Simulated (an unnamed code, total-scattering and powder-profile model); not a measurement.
**Co₃BiC₂: G(r) from the structure**

Space group P6/mmm (no. 191), a = 5.0754 Å, c = 2.8345 Å.

```csv
site,atom,x,y,z
1a,Bi,0,0,0
3g,Co,0,1/2,1/2
2c,C,2/3,1/3,0
```

A made-up structure: cell and coordinates come from a PBEsol relaxation of a made-up starting structure.

Simulated PDF in the usual small-box form: Gaussian pair peaks weighted by bi bj/⟨b⟩² (atomic numbers for X-rays), the baseline −4πρ₀r, resolution damping and a Fourier cut at Qmax. Settings: X-ray weights (bi = Z), Uiso Bi 0.0075, Co 0.0125, C 0.0167 Å², Qmax 22 Å⁻¹, Qdamp 0.02 Å⁻¹, Qbroad 0.02 Å⁻¹, δ₂ 2 Å², r up to 20.0 Å.

Q: Where are the maxima of G(r), and which pairs make the first ones?

| maximum (Å) | G (Å⁻²) | heaviest pairs near it |
| --- | --- | --- |
| 2.89 | 13.0 | Bi–Co 2.907 Å, 12 per Bi on average; Bi–Bi 2.835 Å, 2 per Bi on average |
| 3.87 | -1.6 | Co–Co 3.805 Å, 8 per Co on average |

Weights bi bj/⟨b⟩² an atom pair: Bi–Bi 8.01, Bi–Co 2.60, Bi–C 0.58, Co–Co 0.85, Co–C 0.19, C–C 0.04.

Further pairs under 3.3 Å, not among the heaviest above: Co–C 2.038 Å, 4 per Co; Co–Co 2.538 Å, 4 per Co; Co–Co 2.835 Å, 2 per Co; C–C 2.835 Å, 2 per C; Bi–C 2.930 Å, 6 per Bi; C–C 2.930 Å, 3 per C.

Maxima of clear prominence from the shortest distance on, r in Å (G in Å⁻²): 2.89 (13.0), 3.87 (-1.6), 4.62 (2.1), 5.03 (6.2), 5.81 (7.2), 6.85 (2.2), 7.62 (7.7), 8.78 (0.1), 9.24 (4.6), 9.89 (2.9), 10.47 (4.9), 11.66 (7.0), 12.38 (2.9), 13.57 (5.9), 14.50 (5.1), 15.86 (7.7), 17.45 (4.7), 18.40 (2.5), 19.15 (7.7).

Measured cost: 41 s on 4 threads of Arm Neoverse V2, shared host (unnamed code, cell relaxation, PBEsol, spin-polarised, Co3BiC2, 6 atoms, k-mesh 6×6×8, cutoff 420 eV).

[Logs are printed without paths, hosts, clocks, repeated set-up lines and the standing remarks that a program may print on its own settings, such as how far it seeks lower states.]

[A formula made up here can match a known compound.]
